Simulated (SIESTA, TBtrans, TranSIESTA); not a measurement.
# Transport through two Ca(100) faces with their outer planes 3.7 Å apart, part 2 of 2

Aim: the current through two Ca(100) faces with their outer planes 3.7 Å apart as the bias grows, with the potential solved under bias. The current runs along the third cell vector; the first and last atoms are layers of the leads.

SIESTA 5.4.2, TranSIESTA 5.4.2 and TBtrans 5.4.2; PBE, numerical atomic orbitals (SZP), PseudoDojo norm-conserving files converted to PSML; Green functions with half-infinite leads (the session's first sound run).

So far, transmission at the Fermi level: step 4 (transmission at zero bias) 1.01; step 6 (bias -0.3 V) 0.841; step 8 (bias -0.6 V) 0.630.

### Step 9. The open system under bias, bias -0.9 V

This step: PBE, numerical atomic orbitals (SZP), PseudoDojo norm-conserving files converted to PSML; open system by non-equilibrium Green functions (TranSIESTA 5.4.2).

The bias moves on to -0.9 V from the last converged density.

DEV.fdf

```
SystemLabel DEV
NumberOfAtoms 12
NumberOfSpecies 1
%block ChemicalSpeciesLabel
  1 20 Ca
%endblock ChemicalSpeciesLabel
LatticeConstant 1.0 Ang
%block LatticeVectors
  3.903229 0.000000 0.000000
  0.000000 3.903229 0.000000
  0.000000 0.000000 34.060000
%endblock LatticeVectors
AtomicCoordinatesFormat Ang
%block AtomicCoordinatesAndAtomicSpecies
  0.000000 0.000000 1.380000 1
  1.951615 1.951615 4.140000 1
  0.000000 0.000000 6.900000 1
  1.951615 1.951615 9.660000 1
  0.000000 0.000000 12.420000 1
  1.951615 1.951615 15.180000 1
  0.000000 0.000000 18.880000 1
  1.951615 1.951615 21.640000 1
  0.000000 0.000000 24.400000 1
  1.951615 1.951615 27.160000 1
  0.000000 0.000000 29.920000 1
  1.951615 1.951615 32.680000 1
%endblock AtomicCoordinatesAndAtomicSpecies
XC.Functional GGA
XC.Authors PBE
PAO.BasisSize SZP
PAO.EnergyShift 0.01 Ry
PAO.SplitNorm 0.15
Mesh.Cutoff 300 Ry
ElectronicTemperature 300 K
Spin non-polarized
MaxSCFIterations 120
SCF.MustConverge true
SCF.DM.Tolerance 0.002
SCF.H.Tolerance 0.03 eV
TS.SCF.DM.Tolerance 0.0001
TS.SCF.H.Tolerance 3.675e-04 Ry
SCF.Mixer.Method Pulay
SCF.Mixer.Weight 0.05
SCF.Mixer.History 4
WriteMullikenPop 1
%block kgrid.MonkhorstPack
  8 0 0 0.0
  0 8 0 0.0
  0 0 2 0.0
%endblock kgrid.MonkhorstPack
%block TS.Elecs
  Left
  Right
%endblock TS.Elecs
%block TS.Elec.Left
  HS ELEC.TSHS
  DM-init bulk
  chemical-potential Left
  semi-inf-direction -A3
  electrode-position 1
  bulk true
  Eta 0.0001 eV
  Out-of-core true
  tbt.Out-of-core false
%endblock TS.Elec.Left
%block TS.Elec.Right
  HS ELEC.TSHS
  DM-init bulk
  chemical-potential Right
  semi-inf-direction +A3
  electrode-position end -1
  bulk true
  Eta 0.0001 eV
  Out-of-core true
  tbt.Out-of-core false
%endblock TS.Elec.Right
%block TS.ChemPots
  Left
  Right
%endblock TS.ChemPots
%block TS.ChemPot.Left
  mu V/2
  contour.eq
    begin
      C-Left
      T-Left
    end
%endblock TS.ChemPot.Left
%block TS.Contour.C-Left
  part circle
  from -70.0 eV + V/2 to -10 kT + V/2
  points 40
  method g-legendre
%endblock TS.Contour.C-Left
%block TS.Contour.T-Left
  part tail
  from prev to inf
  points 10
  method g-fermi
%endblock TS.Contour.T-Left
%block TS.ChemPot.Right
  mu -V/2
  contour.eq
    begin
      C-Right
      T-Right
    end
%endblock TS.ChemPot.Right
%block TS.Contour.C-Right
  part circle
  from -70.0 eV - V/2 to -10 kT - V/2
  points 40
  method g-legendre
%endblock TS.Contour.C-Right
%block TS.Contour.T-Right
  part tail
  from prev to inf
  points 10
  method g-fermi
%endblock TS.Contour.T-Right
TS.Elecs.Neglect.Principal true
TS.Contours.Eq.Pole 2.5 eV
%block TS.Contours.nEq
  neq
%endblock TS.Contours.nEq
%block TS.Contour.nEq.neq
  part line
  from -|V|/2 - 5 kT to |V|/2 + 5 kT
  delta 0.02 eV
  method mid-rule
%endblock TS.Contour.nEq.neq
Diag.ParallelOverK true
SaveElectrostaticPotential true
DM.UseSaveDM true
SolutionMethod transiesta
TS.Voltage -0.9 eV
TS.SCF.dQ.Converge false
TS.Contours.nEq.Eta 0.005 eV
```

Command:

```
$ OMP_NUM_THREADS=1 mpirun -n 4 siesta DEV.fdf > main.scf-0.9.out
```

Run time: 31 s. Hardware: 4 MPI ranks of Arm Neoverse V1, shared host; peak memory 0.9 GiB.

Electrostatic, planar mean. Potential energy less that at 0 V, bias -0.9 V against z:

z (Å), potential energy less that at 0 V, bias -0.9 V (eV) and a bar from the least value:
```
        0     -0.450 ##
        1     -0.455 ##
        2     -0.461 #
        3     -0.467 #
        4     -0.474 #
        5     -0.480 #
        6     -0.488 #
        7     -0.495 
        8     -0.503 
        9     -0.508 
       10     -0.476 #
       11     -0.408 ###
       12     -0.327 #####
       13     -0.206 #########
       14     -0.165 ##########
       15     -0.193 ##########
       16     -0.131 ###########
       17     -0.036 ##############
       18     -0.006 ###############
       19     -0.026 ###############
       20     -0.102 ############
       21     -0.130 ###########
       22      0.024 ################
       23      0.255 #######################
       24      0.417 ############################
       25      0.476 ##############################
       26      0.480 ##############################
       27      0.478 ##############################
       28      0.476 ##############################
       29      0.473 ##############################
       30      0.470 ##############################
       31      0.466 ##############################
       32      0.462 #############################
       33      0.458 #############################
```

The open region is not held to a fixed charge; it ends 8.9e-4 electron under neutrality, which is small. Over a third of the bias falls in the electrode layers or within 2 Å of them; a longer scattering region was not tried.

### Step 10. The series together

Results by setting:

```tsv
bias (V)	excess charge of the open region (e)
-0.9	-8.90e-4
-0.6	7.16e-4
-0.3	8.60e-4
```

The runs together. The potential energy less that at 0 V by z:

```tsv
z (Å)	-0.9 (eV)	-0.6 (eV)	-0.3 (eV)
0	-0.450	-0.300	-0.150
1	-0.455	-0.305	-0.152
2	-0.461	-0.309	-0.153
3	-0.467	-0.313	-0.155
4	-0.474	-0.317	-0.156
5	-0.480	-0.321	-0.157
6	-0.488	-0.325	-0.158
7	-0.495	-0.329	-0.158
8	-0.503	-0.332	-0.159
9	-0.508	-0.333	-0.158
10	-0.476	-0.313	-0.150
11	-0.408	-0.265	-0.127
12	-0.327	-0.204	-0.0894
13	-0.206	-0.121	-0.0344
14	-0.165	-0.0876	-0.00608
15	-0.193	-0.101	-0.0150
16	-0.131	-0.0686	-0.0122
17	-0.0360	-0.00421	0.0157
18	-0.00629	0.0393	0.0456
19	-0.0265	0.0539	0.0618
20	-0.102	0.0234	0.0541
21	-0.130	0.00973	0.0501
22	0.0244	0.0862	0.0747
23	0.255	0.208	0.114
24	0.417	0.308	0.156
25	0.476	0.346	0.175
26	0.480	0.344	0.173
27	0.478	0.338	0.170
28	0.476	0.333	0.167
29	0.473	0.327	0.163
30	0.470	0.322	0.160
31	0.466	0.317	0.158
32	0.462	0.312	0.155
33	0.458	0.307	0.153
```

### Step 11. Transmission and current under bias, bias -0.9 V

This step: PBE, numerical atomic orbitals (SZP), PseudoDojo norm-conserving files converted to PSML; open system by non-equilibrium Green functions (TBtrans 5.4.2).

TBT.fdf

```
TS.Voltage -0.9 eV
%block TBT.k
  14 0 0 0.0
  0 14 0 0.0
  0 0 1 0.0
%endblock TBT.k
%block TBT.Contour.line
  from -1.02 eV to 1.02 eV
  delta 0.04 eV
  method mid-rule
%endblock TBT.Contour.line
TBT.T.Bulk true
TBT.DOS.Gf true
TBT.T.Eig 0
TBT.Elecs.Eta 0.0001 eV
%include DEV.fdf
```

Command:

```
$ OMP_NUM_THREADS=1 mpirun -n 4 tbtrans TBT.fdf > main.tbt-0.9.out
```

Run time: 8.1 s. Hardware: 4 MPI ranks; peak memory 0.19 GiB.

One spin; bias -0.9 V. Transmission against energy, zero at the mean Fermi level:

```tsv
energy (eV)	transmission
-1.000	0.721
-0.960	0.731
-0.880	0.731
-0.840	0.738
-0.800	0.724
-0.720	0.755
-0.680	0.791
-0.640	0.803
-0.560	0.775
-0.520	0.782
-0.480	0.801
-0.440	0.777
-0.400	0.741
-0.360	0.744
-0.280	0.640
-0.240	0.694
-0.200	0.683
-0.120	0.627
-0.080	0.607
-0.040	0.586
0.000	0.598
0.040	0.609
0.080	0.604
0.120	0.559
0.200	0.659
0.240	0.680
0.280	0.669
0.360	0.667
0.400	0.755
0.440	0.788
0.520	0.864
0.560	0.834
0.640	0.782
0.680	0.845
0.720	0.803
0.800	0.763
0.840	0.762
0.880	0.789
0.960	0.780
1.000	0.820
```

The current is -46.3 μA for both spins, so I/V is 0.664 G0. TBtrans prints one spin, half of that.

### Step 12. Side by side

The series side by side:

```tsv
bias (V)	current (A, both spins)
-0.9	-4.63e-5
-0.6	-3.27e-5
-0.3	-1.91e-5
```

The runs together. Transmission against energy, zero at the mean Fermi level:

```tsv
energy (eV)	-0.9	-0.6	-0.3
-1.000	0.721	0.781	0.743
-0.960	0.731	0.788	0.756
-0.880	0.731	0.799	0.747
-0.840	0.738	0.790	0.808
-0.800	0.724	0.772	0.784
-0.720	0.755	0.782	0.758
-0.680	0.791	0.745	0.723
-0.640	0.803	0.722	0.700
-0.560	0.775	0.675	0.741
-0.520	0.782	0.750	0.729
-0.480	0.801	0.757	0.737
-0.440	0.777	0.706	0.758
-0.400	0.741	0.780	0.777
-0.360	0.744	0.806	0.794
-0.280	0.640	0.828	0.768
-0.240	0.694	0.810	0.774
-0.200	0.683	0.758	0.773
-0.120	0.627	0.703	0.797
-0.080	0.607	0.671	0.901
-0.040	0.586	0.637	0.898
0.000	0.598	0.630	0.841
0.040	0.609	0.607	0.759
0.080	0.604	0.674	0.796
0.120	0.559	0.678	0.808
0.200	0.659	0.655	0.766
0.240	0.680	0.738	0.756
0.280	0.669	0.739	0.784
0.360	0.667	0.759	0.816
0.400	0.755	0.742	0.786
0.440	0.788	0.768	0.779
0.520	0.864	0.797	0.782
0.560	0.834	0.836	0.817
0.640	0.782	0.879	0.830
0.680	0.845	0.891	0.946
0.720	0.803	0.875	0.953
0.800	0.763	0.804	0.977
0.840	0.762	0.897	0.977
0.880	0.789	0.903	0.952
0.960	0.780	0.882	0.945
1.000	0.820	0.887	1.00
```

### Step 13. Current against voltage

This step: PBE, numerical atomic orbitals (SZP), PseudoDojo norm-conserving files converted to PSML; open system by non-equilibrium Green functions (SIESTA post-processed).

The currents of all voltages are gathered, beside the estimate that a fixed zero-bias T(E) would give.

Current through one cell, both spins against bias:

```tsv
bias (V)	self-consistent (μA)	from the zero-bias transmission (μA)
0.000	0	0
-0.300	-19.1	-22.9
-0.600	-32.7	-44.7
-0.900	-46.3	-65.2
```

### Step 14. Results

```json
{
 "conductance, first run": "1.00 G₀",
 "current at -0.9 V, first run": "-46.3 μA"
}
```

In words: The junction conducts 1.00 G0 at zero bias and carries -46.3 μA at -0.9 V. The junction passes 77 % of what the lead's channels allow. At -0.9 V the self-consistent current is 0.71 times what the zero-bias transmission gives. The geometry stands as built, unrelaxed; at zero bias the first case bears forces up to 0.81 eV/Å on atoms away from the electrode layers. The transverse mesh and the energy step were not refined, so the conductance is not shown to be converged. TranSIESTA warns that the electrodes have fewer than the 20 k-points along the current that it recommends.

[Logs are printed without paths, hosts, clocks, repeated set-up lines and the standing remarks that a program may print on its own settings, such as how far it seeks lower states.]

[Hosts, paths, dates, database ids (printed as entryN), source tags and the programs' standing remarks are cut or masked in the printed files.]
